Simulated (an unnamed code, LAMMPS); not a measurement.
## Finding the fault: aqueous K+ and SO4 2-, 1.1 mol of salt per kg of water at 280 K (154 atoms)

Program: the unnamed code. The cell: 53 O, 1 S, 98 H and 2 K.

Contents of input.yaml:

```yaml
crystal:
  lattice:
    - [11.52017, 0.0, 0.0]
    - [0.0, 11.52017, 0.0]
    - [0.0, 0.0, 11.52017]
  atoms:
    - { symbol: O, position: [0.53146, 0.91831, 0.63013] }
    - { symbol: S, position: [0.55116, 0.79439, 0.63508] }
    - { symbol: O, position: [0.47832, 0.73592, 0.71884] }
    - { symbol: O, position: [0.5392, 0.74596, 0.5199] }
    - { symbol: O, position: [0.67172, 0.78219, 0.66538] }
    - { symbol: O, position: [0.88647, 0.79741, 0.69532] }
    - { symbol: H, position: [0.80054, 0.79423, 0.70716] }
    - { symbol: H, position: [0.90649, 0.76152, 0.61886] }
    - { symbol: O, position: [0.91185, 0.12304, 0.85143] }
    - { symbol: H, position: [0.83, 0.11423, 0.8239] }
    - { symbol: H, position: [0.94756, 0.04458, 0.86158] }
    - { symbol: O, position: [0.16263, 0.81039, 0.57315] }
    - { symbol: H, position: [0.14794, 0.7383, 0.6192] }
    - { symbol: H, position: [0.14522, 0.87999, 0.62202] }
    - { symbol: O, position: [0.2167, 0.47701, 0.32933] }
    - { symbol: H, position: [0.2204, 0.50075, 0.41275] }
    - { symbol: H, position: [0.14129, 0.50308, 0.29515] }
    - { symbol: O, position: [0.3413, 0.41038, 0.91314] }
    [... 130 atom lines left out ...]
    - { symbol: H, position: [0.92286, 0.42383, 0.90092] }
    - { symbol: O, position: [0.14818, 0.58859, 0.67902] }
    - { symbol: H, position: [0.22126, 0.55433, 0.64709] }
    - { symbol: H, position: [0.14231, 0.57046, 0.7637] }
    - { symbol: K, position: [0.02828, 0.27163, 0.55002] }
    - { symbol: K, position: [0.59116, 0.94157, 0.40956] }
kpoints:
  mp_grid: { grid: [1, 1, 1] }
hamiltonian:
  xc: pbe
  dispersion: d4
scf:
  occupations: { method: gaussian, width: 0.05 }
  max_iter: 50
output:
  forces: true
basis:
  ecutwfc: "40 Ry/bohr"
```

Run with:

```console
$ dft run input.yaml --threads 4 --pin off --max-ram 8192MiB --backend cpu --events-out ev --progress --plain --runs-dir out
```

Output:

```text
Error: YAML parse error: error: line 172 column 12: unknown unit factor `Ry/bohr`
   --> <input>:172:12
    |
170 |   forces: true
171 | basis:
172 |   ecutwfc: "40 Ry/bohr"
    |            ^ unknown unit factor `Ry/bohr`
```

Elapsed: 0.02 s, on 4 threads of Arm Neoverse V2, shared host; peak memory 0.022 GiB.

What is at fault here, and what would mend it?

A cutoff in the wrong unit: basis.ecutwfc = "40 Ry/bohr".

The fix is to take out basis.ecutwfc.

The program refused it before any cycle.

[Logs are printed without paths, hosts, clocks, repeated set-up lines and the standing remarks that a program may print on its own settings, such as how far it seeks lower states.]

[Hosts, paths, dates, database ids (printed as entryN), source tags and the programs' standing remarks are cut or masked in the printed files.]
